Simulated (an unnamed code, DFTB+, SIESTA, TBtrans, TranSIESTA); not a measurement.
# Green-function transport: phenylene between two Au chains, part 4 of 6

Which level of theory is enough for the transmission of phenylene between two Au chains? The current runs along the third cell vector; the first and last atoms are layers of the leads.

SIESTA 5.4.2, TranSIESTA 5.4.2, TBtrans 5.4.2, the unnamed code and DFTB+ 25.1; PBE, numerical atomic orbitals (DZP), PseudoDojo norm-conserving files converted to PSML; other levels are named step by step (the session's first sound run).

So far, conductance (G₀): step 4 (T(E) at 0 V, case PBE, DZP) 0.750. Also open channels of the lead: step 4 1.000.

## 7. Transmission and current under bias, bias 0.3 V

This step: PBE, numerical atomic orbitals (DZP), PseudoDojo norm-conserving files converted to PSML; open system by non-equilibrium Green functions (TBtrans 5.4.2).

The transmission is formed anew from the Hamiltonian under bias, and the current is its integral weighted by the difference of the leads' Fermi functions.

TBT.fdf

```
TS.Voltage 0.3 eV
%block TBT.k
  1 0 0 0.0
  0 1 0 0.0
  0 0 1 0.0
%endblock TBT.k
%block TBT.Contour.line
  from -2.0125 eV to 2.0125 eV
  delta 0.025 eV
  method mid-rule
%endblock TBT.Contour.line
TBT.T.Bulk true
TBT.DOS.Gf true
TBT.T.Eig 3
TBT.Elecs.Eta 0.0001 eV
TBT.DOS.A true
TBT.Current.Orb true
%include DEV.fdf
```

Started as:

```bash
OMP_NUM_THREADS=1 mpirun -n 2 tbtrans TBT.fdf > dzp.tbt0.3.out
```

What it wrote:

```text
[set-up: chosen lines alone; mixer, timer, moment and ruler lines and repeats of a warning are left out throughout]
                           *  WELCOME TO TBtrans  *
reinit: Reading from file TBT.fdf
reinit: System Label: DEV
tbt: Number of transport k-points = 1
tbt: Electronic temperature (reference)             =  300.0000 K
tbt: Voltage                                        =    0.3000 Volts
tbt:           >> Electrodes <<
tbt: >> Left
tbt:   Chemical shift                               =    0.150000 eV
tbt:   Electronic temperature                       =  300.000000 K
tbt:   Electrode self-energy imaginary Eta          =  0.1000E-03 eV
tbt: >> Right
tbt:   Chemical shift                               =   -0.150000 eV
tbt:   Electronic temperature                       =  300.000000 K
tbt:   Electrode self-energy imaginary Eta          =  0.1000E-03 eV
ts:              >> TBtrans contour <<
 Left principal cell is perfect!
 Right principal cell is perfect!
Region (14): [A]-device
  [ 4 -- 17 ]
  [ 1 -- 3 ]
  [ 4 -- 5 ]
  [ 18 -- 20 ]
  [ 16 -- 17 ]
Region (4): [TRI] device region
tbt: Estimated file size of DEV.TBT.nc: 13.270 MB
[...]
Currents (ensure entire Fermi function window):
Left -> Right, V [V] / I [A]: 0.300000     V / 0.761748E-05 A
Left -> Right, V [V] / P [W]: 0.300000     V / -.132194E-05 W
```

Numbers from this step:

```yaml
transmission_at_the_fermi_level: 0.6395
current: 1.52e-5 A, both spins
```

One spin; bias 0.3 V. Transmission against energy, zero at the mean Fermi level:

energy (eV), transmission and a bar:
```
   -2.000       0.88 ################
   -1.900       0.86 ###############
   -1.800       0.84 ###############
   -1.700       0.82 ###############
   -1.600       0.80 ##############
   -1.500       0.78 ##############
   -1.400       0.70 #############
   -1.300       0.75 #############
   -1.250       1.59 #############################
   -1.200       0.79 ##############
   -1.100       0.88 ################
   -1.000       1.24 ######################
   -0.925       1.17 #####################
   -0.900       0.83 ###############
   -0.800       0.99 ##################
   -0.700       1.05 ###################
   -0.600       1.15 #####################
   -0.500       1.29 #######################
   -0.400       1.45 ##########################
   -0.300       1.60 #############################
   -0.250       1.67 ##############################
   -0.200       1.61 #############################
   -0.100       0.73 #############
    0.000       0.64 ###########
    0.100       0.52 #########
    0.200       0.39 #######
    0.300       0.29 #####
    0.400       0.21 ####
    0.500       0.15 ###
    0.600       0.12 ##
    0.700       0.09 #
    0.800       0.07 #
    0.900       0.05 #
    1.000       0.04 #
    1.100       0.03 #
    1.200       0.03 
    1.300       0.02 
    1.400       0.02 
    1.500       0.01 
    1.600       0.01 
    1.700       0.01 
    1.800       0.01 
    1.900       0.01 
    2.000       0.01
```

The current is 15.2 μA for both spins, so I/V is 0.655 G0. TBtrans prints one spin, half of that. By hand: Landauer's sum over the window from -0.15 to 0.15 eV: T at five even points is 0.760, 0.712, 0.640, 0.554, 0.455, Simpson's rule gives a mean of 0.630, and I ≈ 77.48 µS × 0.630 × 0.3 V = 14.6 μA, with sharp Fermi edges.

## 8. Self-consistent junction under bias, bias 0.6 V

This step: PBE, numerical atomic orbitals (DZP), PseudoDojo norm-conserving files converted to PSML; open system by non-equilibrium Green functions (TranSIESTA 5.4.2).

The bias moves on to 0.6 V from the last converged density.

DEV.fdf

```
SystemLabel DEV
NumberOfAtoms 20
NumberOfSpecies 3
%block ChemicalSpeciesLabel
  1 79 Au
  2 6 C
  3 1 H
%endblock ChemicalSpeciesLabel
LatticeConstant 1.0 Ang
%block LatticeVectors
  10.798181 0.000000 0.000000
  0.000000 9.000000 0.000000
  0.000000 0.000000 30.309652
%endblock LatticeVectors
AtomicCoordinatesFormat Ang
%block AtomicCoordinatesAndAtomicSpecies
  5.399091 4.500000 1.300000 1
  5.399091 4.500000 3.900000 1
  5.399091 4.500000 6.500000 1
  5.399091 4.500000 9.100000 1
  5.399091 4.500000 11.700000 1
  5.399091 4.500000 13.760000 2
  7.548181 4.500000 13.914048 3
  3.250000 4.500000 13.914048 3
  6.607045 4.500000 14.457413 2
  4.191136 4.500000 14.457413 2
  6.607045 4.500000 15.852239 2
  4.191136 4.500000 15.852239 2
  7.548181 4.500000 16.395604 3
  3.250000 4.500000 16.395604 3
  5.399091 4.500000 16.549652 2
  5.399091 4.500000 18.609652 1
  5.399091 4.500000 21.209652 1
  5.399091 4.500000 23.809652 1
  5.399091 4.500000 26.409652 1
  5.399091 4.500000 29.009652 1
%endblock AtomicCoordinatesAndAtomicSpecies
XC.Functional GGA
XC.Authors PBE
PAO.BasisSize DZP
PAO.EnergyShift 0.01 Ry
PAO.SplitNorm 0.15
Mesh.Cutoff 300 Ry
ElectronicTemperature 300 K
Spin non-polarized
MaxSCFIterations 120
SCF.MustConverge true
SCF.DM.Tolerance 0.002
SCF.H.Tolerance 0.03 eV
TS.SCF.DM.Tolerance 0.0001
TS.SCF.H.Tolerance 3.675e-04 Ry
SCF.Mixer.Method Pulay
SCF.Mixer.Weight 0.1
SCF.Mixer.History 4
WriteMullikenPop 1
%block kgrid.MonkhorstPack
  1 0 0 0.0
  0 1 0 0.0
  0 0 5 0.0
%endblock kgrid.MonkhorstPack
%block TS.Elecs
  Left
  Right
%endblock TS.Elecs
%block TS.Elec.Left
  HS ELEC.TSHS
  DM-init bulk
  chemical-potential Left
  semi-inf-direction -A3
  electrode-position 1
  bulk true
  Eta 0.0001 eV
  Out-of-core true
  tbt.Out-of-core false
%endblock TS.Elec.Left
%block TS.Elec.Right
  HS ELEC.TSHS
  DM-init bulk
  chemical-potential Right
  semi-inf-direction +A3
  electrode-position end -1
  bulk true
  Eta 0.0001 eV
  Out-of-core true
  tbt.Out-of-core false
%endblock TS.Elec.Right
%block TS.ChemPots
  Left
  Right
%endblock TS.ChemPots
%block TS.ChemPot.Left
  mu V/2
  contour.eq
    begin
      C-Left
      T-Left
    end
%endblock TS.ChemPot.Left
%block TS.Contour.C-Left
  part circle
  from -130.0 eV + V/2 to -10 kT + V/2
  points 40
  method g-legendre
%endblock TS.Contour.C-Left
%block TS.Contour.T-Left
  part tail
  from prev to inf
  points 10
  method g-fermi
%endblock TS.Contour.T-Left
%block TS.ChemPot.Right
  mu -V/2
  contour.eq
    begin
      C-Right
      T-Right
    end
%endblock TS.ChemPot.Right
%block TS.Contour.C-Right
  part circle
  from -130.0 eV - V/2 to -10 kT - V/2
  points 40
  method g-legendre
%endblock TS.Contour.C-Right
%block TS.Contour.T-Right
  part tail
  from prev to inf
  points 10
  method g-fermi
%endblock TS.Contour.T-Right
TS.Elecs.Neglect.Principal true
TS.Contours.Eq.Pole 2.5 eV
%block TS.Contours.nEq
  neq
%endblock TS.Contours.nEq
%block TS.Contour.nEq.neq
  part line
  from -|V|/2 - 5 kT to |V|/2 + 5 kT
  delta 0.02 eV
  method mid-rule
%endblock TS.Contour.nEq.neq
SaveElectrostaticPotential true
DM.UseSaveDM true
SolutionMethod transiesta
TS.Voltage 0.6 eV
TS.SCF.dQ.Converge false
TS.Contours.nEq.Eta 0.005 eV
```

Started as:

```bash
OMP_NUM_THREADS=1 mpirun -n 2 siesta DEV.fdf > dzp.scf0.6.out
```

What it wrote:

```text
[...]
initatomlists: Number of atoms, orbitals, and projectors:     20   288   318
siesta: k-grid: Number of k-points = 3
ts: Voltage                                         =    0.6000 Volts
Attempting to read DM, EDM from TSDE file... Succeeded...
InitMesh: MESH = 120 x 96 x 320 = 3686400
[...]
iscf     Eharris(eV)        E_KS(eV)     FreeEng(eV)     dDmax    Ef(eV) dHmax(eV)
[...]
ts-scf:   10   -48724.570188   -48724.570468   -48724.570468  0.000179 -5.295959  0.001427
ts-q:   103.530    56.557     0.455    56.557     0.453 -0.594E-02
[...]
ts-q:   103.530    56.557     0.455    56.557     0.453 -0.596E-02
ts-scf:   13   -48724.569966   -48724.569994   -48724.569994  0.000040 -5.295959  0.000230
[...]
SCF Convergence by DM+H criterion
max |DM_out - DM_in|         :     0.0000395906
max |H_out - H_in|      (eV) :     0.0002299393
     Q(TS) - Q(dev)          :    -0.0059625970
SCF cycle converged after 13 iterations
Total charge                  [Q]  :    217.99404
Excess charge                [dQ]  : -5.96260E-03
siesta:         Total =  -41332.046892
siesta:         Fermi =      -5.295959
dhscf: Vacuum level (max, mean) =    0.388657    0.046123 eV
Job completed
```

Electrostatic, mean over the points within 1.5 Å of the atoms' projections. Table of potential energy less that at 0 V, bias 0.6 V by z:

| z (Å) | potential energy less that at 0 V, bias 0.6 V (eV) |
| --- | --- |
| 0 | 0.300 |
| 1 | 0.288 |
| 2 | 0.276 |
| 3 | 0.263 |
| 4 | 0.251 |
| 5 | 0.240 |
| 6 | 0.230 |
| 7 | 0.225 |
| 8 | 0.211 |
| 9 | 0.179 |
| 10 | 0.157 |
| 11 | 0.106 |
| 12 | 0.0969 |
| 13 | 0.104 |
| 14 | 0.0685 |
| 15 | 0.0383 |
| 16 | 1.3e-4 |
| 17 | -0.0573 |
| 18 | -0.124 |
| 19 | -0.134 |
| 20 | -0.156 |
| 21 | -0.202 |
| 22 | -0.228 |
| 23 | -0.246 |
| 24 | -0.247 |
| 25 | -0.250 |
| 26 | -0.257 |
| 27 | -0.266 |
| 28 | -0.276 |
| 29 | -0.287 |
| 30 | -0.298 |

The open region is not held to a fixed charge; it ends 0.0060 electron under neutrality, which is small. Over a third of the bias falls in the electrode layers or within 2 Å of them; a longer scattering region was not tried.

## 9. Transmission and current under bias, bias 0.6 V

This step: PBE, numerical atomic orbitals (DZP), PseudoDojo norm-conserving files converted to PSML; open system by non-equilibrium Green functions (TBtrans 5.4.2).

Changes to TBT.fdf since step 7:

```diff
@@ -1,2 +1,2 @@
-TS.Voltage 0.3 eV
+TS.Voltage 0.6 eV
 %block TBT.k
```

Started as:

```bash
OMP_NUM_THREADS=1 mpirun -n 2 tbtrans TBT.fdf > dzp.tbt0.6.out
```

What it wrote:

```text
[set-up: chosen lines alone; mixer, timer, moment and ruler lines and repeats of a warning are left out throughout]
                           *  WELCOME TO TBtrans  *
reinit: Reading from file TBT.fdf
reinit: System Label: DEV
tbt: Number of transport k-points = 1
tbt: Electronic temperature (reference)             =  300.0000 K
tbt: Voltage                                        =    0.6000 Volts
tbt:           >> Electrodes <<
tbt: >> Left
tbt:   Chemical shift                               =    0.300000 eV
tbt:   Electronic temperature                       =  300.000000 K
[...]
tbt:   Electronic temperature                       =  300.000000 K
tbt:   Electrode self-energy imaginary Eta          =  0.1000E-03 eV
ts:              >> TBtrans contour <<
 Left principal cell is perfect!
 Right principal cell is perfect!
Region (14): [A]-device
  [ 4 -- 17 ]
  [ 1 -- 3 ]
  [ 4 -- 5 ]
  [ 18 -- 20 ]
  [ 16 -- 17 ]
Region (4): [TRI] device region
tbt: Estimated file size of DEV.TBT.nc: 13.270 MB
[...]
Currents (ensure entire Fermi function window):
Left -> Right, V [V] / I [A]: 0.600000     V / 0.136587E-04 A
Left -> Right, V [V] / P [W]: 0.600000     V / -.481823E-05 W
```

One spin; bias 0.6 V. Transmission against energy, zero at the mean Fermi level:

| energy (eV) | transmission |
| --- | --- |
| -2.000 | 0.844 |
| -1.800 | 0.826 |
| -1.600 | 0.792 |
| -1.400 | 0.791 |
| -1.200 | 1.50 |
| -1.000 | 0.837 |
| -0.825 | 1.38 |
| -0.800 | 0.810 |
| -0.600 | 1.01 |
| -0.400 | 1.29 |
| -0.375 | 1.30 |
| -0.200 | 0.756 |
| 0.000 | 0.619 |
| 0.200 | 0.380 |
| 0.400 | 0.208 |
| 0.600 | 0.117 |
| 0.800 | 0.0696 |
| 1.000 | 0.0438 |
| 1.200 | 0.0286 |
| 1.400 | 0.0190 |
| 1.600 | 0.0128 |
| 1.800 | 0.00853 |
| 2.000 | 0.00558 |

The current is 27.3 μA for both spins, so I/V is 0.588 G0. TBtrans prints one spin, half of that.

## 10. Self-consistent junction under bias, bias 0.9 V

This step: PBE, numerical atomic orbitals (DZP), PseudoDojo norm-conserving files converted to PSML; open system by non-equilibrium Green functions (TranSIESTA 5.4.2).

The bias moves on to 0.9 V from the last converged density.

Changes to DEV.fdf since step 8:

```diff
@@ -144,3 +144,3 @@
 SolutionMethod transiesta
-TS.Voltage 0.6 eV
+TS.Voltage 0.9 eV
 TS.SCF.dQ.Converge false
```

Started as:

```bash
OMP_NUM_THREADS=1 mpirun -n 2 siesta DEV.fdf > dzp.scf0.9.out
```

What it wrote:

```text
[...]
initatomlists: Number of atoms, orbitals, and projectors:     20   288   318
siesta: k-grid: Number of k-points = 3
ts: Voltage                                         =    0.9000 Volts
Attempting to read DM, EDM from TSDE file... Succeeded...
InitMesh: MESH = 120 x 96 x 320 = 3686400
[...]
iscf     Eharris(eV)        E_KS(eV)     FreeEng(eV)     dDmax    Ef(eV) dHmax(eV)
[...]
ts-scf:    9   -48724.421149   -48724.419577   -48724.419577  0.000243 -5.295959  0.003767
ts-q:   103.534    56.557     0.442    56.557     0.452 -0.153E-01
[...]
ts-q:   103.534    56.557     0.442    56.557     0.452 -0.152E-01
ts-scf:   12   -48724.416355   -48724.416717   -48724.416717  0.000076 -5.295959  0.000947
[...]
SCF Convergence by DM+H criterion
max |DM_out - DM_in|         :     0.0000763700
max |H_out - H_in|      (eV) :     0.0009470500
     Q(TS) - Q(dev)          :    -0.0152467845
SCF cycle converged after 12 iterations
Total charge                  [Q]  :    217.98475
Excess charge                [dQ]  : -1.52468E-02
siesta:         Total =  -41331.893614
siesta:         Fermi =      -5.295959
dhscf: Vacuum level (max, mean) =    0.538463    0.040634 eV
Job completed
```

Electrostatic, mean over the points within 1.5 Å of the atoms' projections. Table of potential energy less that at 0 V, bias 0.9 V by z:

| z (Å) | potential energy less that at 0 V, bias 0.9 V (eV) |
| --- | --- |
| 0 | 0.450 |
| 1 | 0.431 |
| 2 | 0.412 |
| 3 | 0.391 |
| 4 | 0.370 |
| 5 | 0.349 |
| 6 | 0.327 |
| 7 | 0.313 |
| 8 | 0.297 |
| 9 | 0.261 |
| 10 | 0.244 |
| 11 | 0.164 |
| 12 | 0.143 |
| 13 | 0.157 |
| 14 | 0.102 |
| 15 | 0.0550 |
| 16 | -0.00939 |
| 17 | -0.101 |
| 18 | -0.215 |
| 19 | -0.234 |
| 20 | -0.267 |
| 21 | -0.338 |
| 22 | -0.365 |
| 23 | -0.378 |
| 24 | -0.376 |
| 25 | -0.378 |
| 26 | -0.387 |
| 27 | -0.400 |
| 28 | -0.414 |
| 29 | -0.430 |
| 30 | -0.448 |

The open region is not held to a fixed charge; it ends 0.015 electron under neutrality, which is small.

## 11. Transmission and current under bias, bias 0.9 V

This step: PBE, numerical atomic orbitals (DZP), PseudoDojo norm-conserving files converted to PSML; open system by non-equilibrium Green functions (TBtrans 5.4.2).

Changes to TBT.fdf since step 9:

```diff
@@ -1,2 +1,2 @@
-TS.Voltage 0.6 eV
+TS.Voltage 0.9 eV
 %block TBT.k
```

Started as:

```bash
OMP_NUM_THREADS=1 mpirun -n 2 tbtrans TBT.fdf > dzp.tbt0.9.out
```

What it wrote:

```text
[set-up: chosen lines alone; mixer, timer, moment and ruler lines and repeats of a warning are left out throughout]
                           *  WELCOME TO TBtrans  *
reinit: Reading from file TBT.fdf
reinit: System Label: DEV
tbt: Number of transport k-points = 1
tbt: Electronic temperature (reference)             =  300.0000 K
tbt: Voltage                                        =    0.9000 Volts
tbt:           >> Electrodes <<
tbt: >> Left
tbt:   Chemical shift                               =    0.450000 eV
tbt:   Electronic temperature                       =  300.000000 K
[...]
tbt:   Electronic temperature                       =  300.000000 K
tbt:   Electrode self-energy imaginary Eta          =  0.1000E-03 eV
ts:              >> TBtrans contour <<
 Left principal cell is perfect!
 Right principal cell is perfect!
Region (14): [A]-device
  [ 4 -- 17 ]
  [ 1 -- 3 ]
  [ 4 -- 5 ]
  [ 18 -- 20 ]
  [ 16 -- 17 ]
Region (4): [TRI] device region
tbt: Estimated file size of DEV.TBT.nc: 13.270 MB
[...]
Currents (ensure entire Fermi function window):
Left -> Right, V [V] / I [A]: 0.900000     V / 0.171014E-04 A
Left -> Right, V [V] / P [W]: 0.900000     V / -.905418E-05 W
```

One spin; bias 0.9 V. The transmission by energy, zero at the mean Fermi level:

| energy (eV) | transmission |
| --- | --- |
| -2.000 | 0.778 |
| -1.800 | 0.806 |
| -1.625 | 0.876 |
| -1.600 | 0.841 |
| -1.400 | 0.847 |
| -1.200 | 0.774 |
| -1.150 | 1.51 |
| -1.000 | 0.782 |
| -0.800 | 0.855 |
| -0.750 | 1.31 |
| -0.600 | 0.565 |
| -0.525 | 0.782 |
| -0.400 | 0.558 |
| -0.200 | 0.669 |
| -0.150 | 0.674 |
| 0.000 | 0.592 |
| 0.200 | 0.358 |
| 0.400 | 0.197 |
| 0.600 | 0.114 |
| 0.800 | 0.0696 |
| 1.000 | 0.0446 |
| 1.200 | 0.0294 |
| 1.400 | 0.0197 |
| 1.600 | 0.0133 |
| 1.800 | 0.00887 |
| 2.000 | 0.00581 |

The current is 34.2 μA for both spins, so I/V is 0.490 G0. TBtrans prints one spin, half of that. By hand: Landauer's sum over the window from -0.45 to 0.45 eV: T at five even points is 0.501, 0.663, 0.592, 0.332, 0.171, Simpson's rule gives a mean of 0.486, and I ≈ 77.48 µS × 0.486 × 0.9 V = 33.9 μA, with sharp Fermi edges.

## 12. The I-V curve

This step: PBE, numerical atomic orbitals (DZP), PseudoDojo norm-conserving files converted to PSML; open system by non-equilibrium Green functions (SIESTA post-processed).

The currents of all voltages are gathered, beside the estimate that a fixed zero-bias T(E) would give.

The current through one cell, both spins by bias:

| bias (V) | self-consistent (μA) | from the zero-bias transmission (μA) |
| --- | --- | --- |
| 0.000 | 0 | 0 |
| 0.300 | 15.2 | 20.6 |
| 0.600 | 27.3 | 44.4 |
| 0.900 | 34.2 | 65.1 |

## 13. The junction at zero bias, case basis SZ

This step: PBE, numerical atomic orbitals (SZ), PseudoDojo norm-conserving files converted to PSML; open system by non-equilibrium Green functions (TranSIESTA 5.4.2).

Changed here: basis SZ. A smaller basis is cheaper as a rule and a larger one more complete; the conductance shows what that is worth. The electrode was run again at this level first.

Changes to DEV.fdf since step 10:

```diff
@@ -39,3 +39,3 @@
 XC.Authors PBE
-PAO.BasisSize DZP
+PAO.BasisSize SZ
 PAO.EnergyShift 0.01 Ry
@@ -45,3 +45,3 @@
 Spin non-polarized
-MaxSCFIterations 120
+MaxSCFIterations 200
 SCF.MustConverge true
@@ -50,6 +50,6 @@
 TS.SCF.DM.Tolerance 0.0001
-TS.SCF.H.Tolerance 3.675e-04 Ry
+TS.SCF.H.Tolerance 2.205e-04 Ry
 SCF.Mixer.Method Pulay
 SCF.Mixer.Weight 0.1
-SCF.Mixer.History 4
+SCF.Mixer.History 10
 WriteMullikenPop 1
@@ -144,3 +144,3 @@
 SolutionMethod transiesta
-TS.Voltage 0.9 eV
+TS.Voltage 0 eV
 TS.SCF.dQ.Converge false
```

Started as:

```bash
OMP_NUM_THREADS=1 mpirun -n 2 siesta DEV.fdf > szp.scf0.out
```

What it wrote:

```text
[...]
initatomlists: Number of atoms, orbitals, and projectors:     20   128   318
siesta: k-grid: Number of k-points = 3
ts: Voltage                                         =    0.0000 Volts
Attempting to read DM, EDM from TSDE file... Failed...
Attempting to read DM from file... Failed...
InitMesh: MESH = 120 x 96 x 320 = 3686400
[...]
iscf     Eharris(eV)        E_KS(eV)     FreeEng(eV)     dDmax    Ef(eV) dHmax(eV)
[...]
ts-scf:   11   -48911.339790   -48911.330295   -48911.330295  0.001284 -2.193871  0.019527
[...]
ts-q:   104.008    56.813     0.200    56.813     0.200  0.221E+00
ts-scf:   14   -48911.339569   -48911.339261   -48911.339261  0.000038 -2.193871  0.000153
[...]
SCF Convergence by DM+H criterion
max |DM_out - DM_in|         :     0.0000379588
max |H_out - H_in|      (eV) :     0.0001532431
     Q(TS) - Q(dev)          :     0.2211149414
SCF cycle converged after 14 iterations
Total charge                  [Q]  :    218.22111
Excess charge                [dQ]  :  2.21115E-01
siesta:         Total =  -41296.645341
siesta:         Fermi =      -2.193871
dhscf: Vacuum level (max, mean) =    2.847382    0.621006 eV
Job completed
```

This step gave:

```yaml
orbitals: 128
excess_charge_of_the_open_region: 0.221 e
```

The open region is not held to a fixed charge; it ends 0.22 electron over neutrality, which is much: levels can be shifted. The largest force on an atom between the electrode layers and over 3 Å from them is 5.9 eV/Å, so this geometry lies far from its minimum at this level.

(Part 4 of 6 ends here.)

[Logs are printed without paths, hosts, clocks, repeated set-up lines and the standing remarks that a program may print on its own settings, such as how far it seeks lower states.]

[Hosts, paths, dates, database ids (printed as entryN), source tags and the programs' standing remarks are cut or masked in the printed files.]

[The hand estimate by Mott's formula is printed only where it lies within 25 % of the full integral.]
